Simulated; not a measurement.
# Simulated STM of Ga2S2, 2 layers, AA', part 2 of 4

Aim: Tersoff-Hamann images and vacuum spectra of Ga2S2, 2 layers, AA'.

Plane-wave DFT, PBE-D4, built-in PAW (the session's first sound run).

So far. Step 2 (Relaxation): The lattice constant a goes from 3.588 to 3.580 Å.

## Step 3: Images and spectra

This step: plane-wave DFT, PBE-D4, built-in PAW; Tersoff-Hamann images.

In the Tersoff-Hamann model the current follows the density of the states between the Fermi level and the bias, at the tip's place. That density is a faint tail, so the mesh is dense, empty bands are added and converged tightly, and narrow windows give the spectrum.

The cell differs from the one that the last finished run ended in (c 54.778 → 29.280 Å).

Contents of input.yaml:

```yaml
crystal:
  lattice:
    - [3.5804776863, 0.0, 0.0]
    - [-1.7902388431, 3.100784634, 0.0]
    - [0.0, 0.0, 29.2802266515]
  atoms:
    - { symbol: S, position: [0.3333333333, 0.6666666667, 0.2902982993] }
    - { symbol: Ga, position: [0.0, 0.0, 0.327667363] }
    - { symbol: Ga, position: [0.0, 0.0, 0.41105609] }
    - { symbol: S, position: [0.3333333333, 0.6666666667, 0.4482286472] }
    - { symbol: S, position: [0.0, 0.0, 0.5517713528] }
    - { symbol: Ga, position: [0.3333333333, 0.6666666667, 0.58894391] }
    - { symbol: Ga, position: [0.3333333333, 0.6666666667, 0.672332637] }
    - { symbol: S, position: [0.0, 0.0, 0.7097017007] }
kpoints:
  mp_grid: { grid: [18, 18, 1] }
hamiltonian:
  xc: pbe
  dispersion: d4
scf:
  occupations: { method: fermi_dirac, width: 0.05 }
  convergence: { dr2_threshold: 1.0e-09 }
  n_extra_bands: 15
efield:
  axis: 3
  dipole_correction: true
  ramp_position: 0.97
  ramp_width: 0.06
output:
  band_densities:
    - { e_range: [-1.0, 0] }
    - { e_range: [-1.5, 0] }
    - { e_range: [-2.5, 0] }
    - { e_range: [0, 1.0] }
    - { e_range: [0, 1.5] }
    - { e_range: [0, 2.5] }
    - { e_range: [-3.0, -2.8] }
    - { e_range: [-2.8, -2.6] }
    - { e_range: [-2.6, -2.4] }
    - { e_range: [-2.4, -2.2] }
    - { e_range: [-2.2, -2.0] }
    - { e_range: [-2.0, -1.8] }
    - { e_range: [-1.8, -1.6] }
    - { e_range: [-1.6, -1.4] }
    - { e_range: [-1.4, -1.2] }
    - { e_range: [-1.2, -1.0] }
    - { e_range: [-1.0, -0.8] }
    - { e_range: [-0.8, -0.6] }
    - { e_range: [-0.6, -0.4] }
    - { e_range: [-0.4, -0.2] }
    - { e_range: [-0.2, 0.0] }
    - { e_range: [0.0, 0.2] }
    - { e_range: [0.2, 0.4] }
    - { e_range: [0.4, 0.6] }
    - { e_range: [0.6, 0.8] }
    - { e_range: [0.8, 1.0] }
    - { e_range: [1.0, 1.2] }
    - { e_range: [1.2, 1.4] }
    - { e_range: [1.4, 1.6] }
    - { e_range: [1.6, 1.8] }
    - { e_range: [1.8, 2.0] }
    - { e_range: [2.0, 2.2] }
    - { e_range: [2.2, 2.4] }
    - { e_range: [2.4, 2.6] }
    - { e_range: [2.6, 2.8] }
    - { e_range: [2.8, 3.0] }
  band_residual_tolerance: 0.0001
  dos: { projected: true, e_range: [-5, 4] }
  write_potential: true
  write_density: true
  volumetric_format: npy
```

Run with:

```sh
$ dft run input.yaml --threads 4 --pin off --max-ram 6144MiB --backend cpu --events-out ev --progress --plain --runs-dir out
```

Numbers of over 12 decimals in the logs are rounded to 6 here.

Output:

```text
[...]
Crystal: 8 atoms, lattice volume = 325.078 Å³
Basis set: ecut = 420 eV, 6271 PW (Γ)
Bands: 53, of which v1, the nominal top of the filled ones, is band 38 counted from 1 (37 counted from 0)
Symmetry: 6 space group operations
k-points: 37 of 324 (time reversal used)
[...]
SCF iter   1: F=—  HF=-18748.156736 eV  |F-HF|=—  |Δ(HF+E_count)|=         —  Δρ=1.40e-3  dr2=3.68e-2  ethr=1.77e-3  p=0.000 e·Å  D=7.93e-14 V/Å  ΔV_dip=-0.00 eV  dr2_dipole=2.68e-9  V_vac-E_F(+/−)=5.10/5.10 eV  ⟨swp⟩=6.9  Hψ=8483  notcnv=0  defer=79
efield: sawtooth ramp at fractional position 0.9700 (set: `efield.ramp_position`, or a place that a band, a saddle search or an elastic batch's reference lends), width 0.0600; the density the first Hamiltonian is built on has a dipole p = 0.000 e·Å; the dipole correction subtracts the counter field D = 7.93e-14 V/Å, which shifts the + side's vacuum level by -0.00 eV against the − side's; the planar-averaged density in the ramp window peaks in size at 1.8e-5 e/Å³
[...]
SCF iter   2: F=—  HF=-18748.151486 eV  |F-HF|=—  |Δ(HF+E_count)|=   5.25e-3  Δρ=1.06e-3  dr2=2.61e-2  ethr=4.85e-5  p=0.000 e·Å  D=1.22e-5 V/Å  ΔV_dip=-0.00 eV  dr2_dipole=1.20e-8  V_vac-E_F(+/−)=4.84/4.85 eV  ⟨swp⟩=2.2  Hψ=3824  notcnv=0  defer=292
[...]
SCF iter  11: F=-18748.149010 eV  HF=-18748.149010 eV  |F-HF|=7.28e-11  |Δ(HF+E_count)|=  3.02e-10  Δρ=1.50e-7  dr2=1.11e-10  ethr=1.32e-12  p=-0.000 e·Å  D=-4.15e-7 V/Å  ΔV_dip=0.00 eV  dr2_dipole=1.35e-11  V_vac-E_F(+/−)=4.88/4.88 eV  ⟨swp⟩=3.9  Hψ=4797  notcnv=0
SCF 1 converged in 11 iterations: F = -18748.149010 eV  dr2 = 1.11e-10
[...]
SCF converged after 11 iterations
Free energy (F): -18748.149010 eV
[...]
Internal energy: -18748.149010 eV  (E = F + TS)
E sigma→0 (E₀):  -18748.149010 eV
Fermi energy:    1.428022 eV
Dipole field:    D = 0.000003 V/Å  (p = 0.000006 e·Å, saw-weighted, corrected)
Work function:   Φ+ = 4.8802 eV   Φ− = 4.8803 eV
Levels:          The Fermi level and band energies are counted from a zero that moves with the ramp; work functions are not
[...]
--- Band table (eV; the first three rows and the last of 37) ---
  k-point 0: bands = [... 34 lower, -0.6552, -0.6552, -0.3995, 0.3486, 2.5915, 2.9788, 3.6777, 3.8064, ... 11 higher]
  k-point 1: bands = [... 34 lower, -0.7368, -0.6995, -0.2995, 0.3684, 2.8012, 3.1471, 3.8742, 4.0002, ... 11 higher]
  k-point 2: bands = [... 34 lower, -0.8679, -0.8229, -0.2055, 0.3725, 3.2381, 3.4929, 4.1793, 4.3051, ... 11 higher]
  k-point 36: bands = [... 34 lower, -1.6385, -1.6385, -1.2260, -1.2260, 2.6005, 2.8913, 3.9558, 3.9558, ... 11 higher]
--- Band densities, each state counted as filled ---
  window                                       electrons  max residual (eV)  cut levels
  e_range: [-1, 0]                              0.000000                  -           0
  e_range: [-1.5, 0]                            0.524691             6.6e-7           0
  e_range: [-2.5, 0]                            4.191358             2.8e-6           0
  e_range: [0, 1]                               0.000000                  -           0
  e_range: [0, 1.5]                             1.160494             1.1e-5           0
  e_range: [0, 2.5]                             6.716049             1.6e-5           0
  e_range: [-3, -2.8]                           0.888889             2.0e-6           0
  e_range: [-2.8, -2.6]                         1.043210             2.3e-6           0
  e_range: [-2.6, -2.4]                         0.981481             2.7e-6           0
  e_range: [-2.4, -2.2]                         1.012346             2.6e-6           0
  e_range: [-2.2, -2]                           0.481481             2.8e-6           0
  e_range: [-2, -1.8]                           0.339506             2.7e-6           0
  e_range: [-1.8, -1.6]                         0.592593             7.5e-7           0
  e_range: [-1.6, -1.4]                         0.592593             7.1e-7           0
  e_range: [-1.4, -1.2]                         0.185185             6.6e-7           0
  e_range: [-1.2, -1]                           0.339506             5.6e-7           0
  e_range: [-1, -0.8]                           0.000000                  -           0
  e_range: [-0.8, -0.6]                         0.000000                  -           0
  e_range: [-0.6, -0.4]                         0.000000                  -           0
  e_range: [-0.4, -0.2]                         0.000000                  -           0
  e_range: [-0.2, 0]                            0.000000                  -           0
  e_range: [0, 0.2]                             0.000000                  -           0
  e_range: [0.2, 0.4]                           0.000000                  -           0
  e_range: [0.4, 0.6]                           0.000000                  -           0
  e_range: [0.6, 0.8]                           0.000000                  -           0
  e_range: [0.8, 1]                             0.000000                  -           0
  e_range: [1, 1.2]                             0.277778             9.2e-6           0
  e_range: [1.2, 1.4]                           0.462963             1.1e-5           0
  e_range: [1.4, 1.6]                           1.111111             1.1e-5           0
  e_range: [1.6, 1.8]                           1.111111             1.2e-5           0
  e_range: [1.8, 2]                             0.777778             1.2e-5           0
  e_range: [2, 2.2]                             1.000000             1.3e-5           0
  e_range: [2.2, 2.4]                           1.234568             1.6e-5           0
  e_range: [2.4, 2.6]                           1.395062             1.4e-5           0
  e_range: [2.6, 2.8]                           0.370370             1.5e-5           0
  e_range: [2.8, 3]                             0.259259             1.7e-5           0
```

Run time: 21 s. Hardware: 4 threads of Arm Neoverse V2, shared host; peak memory 1.1 GiB.

Numbers from this step:

```yaml
gap_on_the_k_mesh: 2.056 eV
dipole_along_the_normal: 6.22e-6 e·Å
decay_constant_at_minus_1p5_v: 1.255 Å⁻¹
decay_constant_at_minus_2p5_v: 1.331 Å⁻¹
decay_constant_at_plus_1p5_v: 1.130 Å⁻¹
decay_constant_at_plus_2p5_v: 0.9624 Å⁻¹
ionisation_energy_upper_face: 5.931 eV
electron_affinity_upper_face: 3.875 eV
```

Tip height over the top atom over a1 and a2. Constant current at the density 3.637e-06 e/Å^3, sample bias +1.5 V.

Ten even steps from '0' (3.96 Å) to '9' (4.07 Å):
```
999876543211112345678999
998765432111112345678999
887754322111122345778899
876554221000122455678888
765443210000123445677777
654322100000122345666666
443221000000122344555555
332210000000122334444444
221100000000112233333333
211100000001112222222222
111100000011111112222111
111111111111111111111111
111222222111111000000111
222223222221110000000111
233344333221100000000112
344454443321100000001123
455555544322100000012234
666766654322100000122345
777777654322100001223456
888887654322100012234567
899887654321111112345678
999987654321111123456789
999987654321111234567899
999887643221112234678899
```
Columns: a1 from 0 to 0.958; rows upwards: a2 from 0 to 0.958.

Tip height over the top atom over a1 and a2. Constant current at the density 4.677e-05 e/Å^3, sample bias +2.5 V.

Ten even steps from '_' (3.978 Å) to '@' (4.018 Å):
```
@@@@@@%%####**++====--------====++**####%%@@@@@@
@@@@%%%%##**++====--::::::--====++**##%%%%@@@@@@
@@%%%%##**++==----::::::::----==++**##%%%%@@@@@@
%%####**++==--::::......::::--==++**####%%@@@@@@
####**++==--::............::--==++**####%%%%%%%%
##**++==--::....______....::--==++**######%%####
**++==--::....________....::--==++**############
++====--::..__________..::--====++****######****
++==--::....________....::--==++++************++
==--::::....______....::::--==++++++******++++++
==--::::............::::--====++++++++++++++++==
----::::::......::::::----====++++++++++++++====
==------::::::::------======++++++++++++++++====
======----------==========++++++++++++++++++====
++================++++++++++++++++++++++++++++++
++++++++++++++++++++++++++++++++++++++++++++++++
********************++++++++++++++++++++++++****
################******++++++++++++++++++******##
####%%%%##########****++++++++++++++++****######
%%%%%%%%%%%%######****++++++++++++++****######%%
@@@@@@@@@@%%%%####**++++++++++++++++**####%%%%@@
@@@@@@@@@@%%####****++++======++++****####%%@@@@
@@@@@@@@@@%%####**++++========++++**####%%@@@@@@
@@@@@@@@%%####**++++====--====++++**####%%@@@@@@
```
Columns: a1 from 0 to 0.958; rows upwards: a2 from 0 to 0.958.

Tip height over the top atom over a1 and a2. Constant current at the density 9.565e-05 e/Å^3, sample bias -1.5 V.

Ten even steps from '_' (2.19 Å) to '@' (2.74 Å):
```
@@@@@@@@%%##**++==--::::::::--==++**##%%@@@@@@@@
@@@@@@%%####**++==--::..::--==++**####%%@@@@@@@@
@@@@%%####**++==--::....::--==++**####%%@@@@@@@@
%%%%####**++==--::......::--==++**####%%%%@@@@@@
%%####**++==--::..____..::--==++**####%%%%%%%%%%
##****++==--::..______..::--==++****######%%####
**++++==--::..________..::--==++++****########**
++====--::..__________..::--====++++**********++
==----::..____________..::----====++++++++++++==
--::::....__________....::::----==============--
::::....................::::::----------------::
::::::::::::::::::::::::::::::::::::::::::::::::
::::----------------::::::::::............::::::
----==============----::::::..............::::::
====++++++++++++====----::....________....::----
++++**********++++====--::....______....::--====
****########****++++==--::....____....::--==++++
##############****++==--::....__....::--==++****
%%%%%%%%%%%%####**++==--::........::--==++**####
%%@@@@@@%%%%####**++==--::......::--==++**####%%
@@@@@@@@@@%%%%##**++==--::::::::--==++**##%%%%@@
@@@@@@@@@@%%####**++==--::::::--==++**####%%@@@@
@@@@@@@@@@%%##**++==--::::::::--==++**##%%@@@@@@
@@@@@@@@%%%%##**++==--::::::--==++**##%%%%@@@@@@
```
Columns: a1 from 0 to 0.958; rows upwards: a2 from 0 to 0.958.

Tip height over the top atom over a1 and a2. Constant current at the density 2.438e-06 e/Å^3, sample bias -1.5 V.

Values in Å, 12 rows by 16 columns, each cell a mean:
```
4.07 4.06 4.05 4.03 4.01 3.99 3.98 3.97 3.97 3.98 4.00 4.02 4.04 4.05 4.07 4.07
4.05 4.04 4.03 4.01 3.99 3.98 3.96 3.96 3.97 3.98 4.00 4.02 4.04 4.05 4.06 4.06
4.03 4.02 4.00 3.99 3.97 3.96 3.96 3.96 3.97 3.98 4.00 4.02 4.03 4.04 4.04 4.04
4.00 3.99 3.98 3.97 3.96 3.95 3.95 3.96 3.97 3.98 4.00 4.01 4.02 4.02 4.02 4.01
3.98 3.97 3.96 3.96 3.95 3.95 3.96 3.96 3.97 3.98 3.99 3.99 4.00 4.00 3.99 3.99
3.97 3.97 3.97 3.96 3.96 3.96 3.97 3.97 3.97 3.97 3.97 3.98 3.98 3.98 3.97 3.97
3.98 3.98 3.98 3.98 3.98 3.98 3.98 3.97 3.97 3.97 3.96 3.96 3.96 3.96 3.97 3.97
3.99 4.00 4.01 4.01 4.00 4.00 3.99 3.98 3.97 3.96 3.96 3.96 3.96 3.97 3.98 3.99
4.02 4.03 4.03 4.03 4.02 4.01 4.00 3.98 3.97 3.96 3.96 3.96 3.97 3.98 4.00 4.01
4.05 4.05 4.05 4.04 4.03 4.02 4.00 3.98 3.97 3.96 3.97 3.97 3.99 4.00 4.02 4.04
4.07 4.07 4.06 4.05 4.03 4.02 4.00 3.98 3.97 3.97 3.98 3.99 4.01 4.03 4.05 4.06
4.07 4.07 4.06 4.05 4.03 4.01 3.99 3.97 3.97 3.97 3.99 4.00 4.03 4.04 4.06 4.07
```
Columns: a1 from 0 to 0.958; rows upwards: a2 from 0 to 0.958.

The density is 0 e/Å³ all over the map of a1 and a2.

The local density of states 4 A over the top atom by energy, zero at the Fermi level of the run, which the smearing sets inside the gap; values in e/(Å³ eV):

```tsv
energy (eV)	mean over the cell	over S (atom 8)	over Ga (atom 7)
-2.90	8.7e-7	1.4e-6	6.5e-7
-2.70	9.3e-7	1.8e-6	3.5e-7
-2.50	7.0e-7	1.3e-6	2.3e-7
-2.30	7.6e-7	1.5e-6	2.1e-7
-2.10	5.9e-7	1.4e-6	8.7e-8
-1.90	1.1e-6	2.1e-6	5.0e-7
-1.70	6.0e-6	8.5e-6	4.7e-6
-1.50	9.0e-6	1.2e-5	7.5e-6
-1.30	2.0e-6	2.9e-6	1.6e-6
-1.10	1.0e-5	1.2e-5	9.2e-6
-0.90	0	0	0
-0.70	0	0	0
-0.50	0	0	0
-0.30	0	0	0
-0.10	0	0	0
0.10	0	0	0
0.30	0	0	0
0.50	0	0	0
0.70	0	0	0
0.90	0	0	0
1.10	3.5e-6	5.1e-6	3.3e-6
1.30	1.1e-5	1.2e-5	1.1e-5
1.50	1.5e-5	1.8e-5	1.3e-5
1.70	2.8e-5	3.0e-5	2.5e-5
1.90	2.8e-5	2.9e-5	2.7e-5
2.10	5.0e-5	5.0e-5	4.7e-5
2.30	5.4e-5	5.4e-5	5.3e-5
2.50	5.4e-5	5.3e-5	5.6e-5
2.70	9.8e-6	9.7e-6	9.6e-6
2.90	1.3e-5	1.3e-5	1.2e-5
```

States from 0 to 1.5 eV. Planar mean of the window's density against height over the top atom:

```tsv
height over the top atom (Å)	planar mean of the window's density (e/Å³)
1.50	1.0e-3
1.75	5.9e-4
2.00	3.4e-4
2.25	2.0e-4
2.50	1.1e-4
2.75	6.3e-5
3.00	3.6e-5
3.25	2.0e-5
3.50	1.1e-5
3.75	6.4e-6
4.00	3.6e-6
4.25	2.1e-6
4.50	1.2e-6
4.75	6.8e-7
5.00	3.9e-7
5.25	2.3e-7
5.50	1.3e-7
5.75	7.9e-8
6.00	4.7e-8
6.25	2.8e-8
6.50	1.7e-8
6.75	1.1e-8
7.00	6.7e-9
```

Projected DOS per atom over height of the atomic layer and energy from the Fermi level. Layers: S Ga Ga S S Ga Ga S from below.

Ten even steps from '_' (0.00 states/eV) to '@' (2.04 states/eV), each cell a mean:
```
::++++....++++::
__..::____::..__
________________
::----::::----::
::----::::----::
::----::::----::
....::....::....
________________
________________
________________
________________
________________
______....______
::__..::::..__::
................
==::..----..::==
==....----....==
@@..::@@@@::..@@
##....****....##
++::..++++..::++
--....----....--
==::::++++::::==
```
Columns: height of the atomic layer (Å) from 8.5 to 20.8 (not evenly spaced); rows upwards: energy from the Fermi level (eV) from -4.97 to 3.92.

Band density in the ca plane at fractional y = 0.667, with atoms of S and Ga within 0.2 Å of it.

Ten even steps from '0' (0.000 Å⁻³) to '9' (0.055 Å⁻³), each cell a mean:
```
00000000000000000000000000000000000000000000
00000000000000000000000000000000000000000000
00000000000000000000000000000000000000000000
00000000000000000000000000000000000100000000
00000000000000000122113100000013303530000000
00000000000000000135115300000025705951000000
00000000000000000134114200000014504841000000
00000000000000000011011000000001101210000000
00000000000000000000000000000000000000000000
```
Columns run along c (16.0 Å, from fractional 0.04 to 0.58 of the cell), rows up along a (3.6 Å). Atoms in or near the plane, at fractional coordinates: S at (0.29, 0.33), S at (0.45, 0.33).

Band density in the ca plane at fractional y = 0.667, with atoms of S and Ga within 0.2 Å of it.

Ten even steps from '0' (0.00 Å⁻³) to '9' (0.20 Å⁻³), each cell a mean:
```
00000000000000000000000001111100000000001111
00000000000000000000000001121100000000001111
00000000000000000000000000111000000000000111
00000000000000000012222100000001222210000000
00000000000000000146545310000013545631000000
00000000000000000269217410000025705951000000
00000000000000000258436410000015625841000000
00000000000000000124443200000012334420000000
00000000000000000001111000010000111100000010
```
Columns run along c (16.0 Å, from fractional 0.04 to 0.58 of the cell), rows up along a (3.6 Å). Atoms in or near the plane, at fractional coordinates: S at (0.29, 0.33), S at (0.45, 0.33).

Band density in the ca plane at fractional y = 0.667, with atoms of S and Ga within 0.2 Å of it.

Values in units of 1e-2 Å⁻³, 5 rows by 16 columns, each cell a mean:
```
0.0 0.0 0.0 0.0 0.0 0.0 0.1 0.3 0.8 1.4 1.4 0.9 0.4 0.3 0.5 0.6
0.0 0.0 0.0 0.0 0.0 0.0 0.2 0.5 0.6 1.0 1.1 0.6 0.5 0.3 0.4 0.5
0.0 0.0 0.0 0.0 0.0 0.0 0.4 1.2 1.3 0.3 0.3 1.5 1.2 0.4 0.3 0.8
0.0 0.0 0.0 0.0 0.0 0.0 0.5 1.1 2.0 0.2 0.2 2.3 1.0 0.4 0.3 1.0
0.0 0.0 0.0 0.0 0.0 0.0 0.3 0.8 0.5 0.7 0.7 0.6 0.8 0.4 0.3 0.5
```
Columns run along c (16.0 Å, from fractional 0.04 to 0.58 of the cell), rows up along a (3.6 Å). Atoms in or near the plane, at fractional coordinates: S at (0.29, 0.33), S at (0.45, 0.33).

Over the biases and setpoints the corrugation runs from 0.040 to 0.76 Å.

(Part 2 of 4 ends here.)

[Logs are printed without paths, hosts, clocks, repeated set-up lines and the standing remarks that a program may print on its own settings, such as how far it seeks lower states.]

[Hosts, paths, dates, database ids (printed as entryN), source tags and the programs' standing remarks are cut or masked in the printed files.]
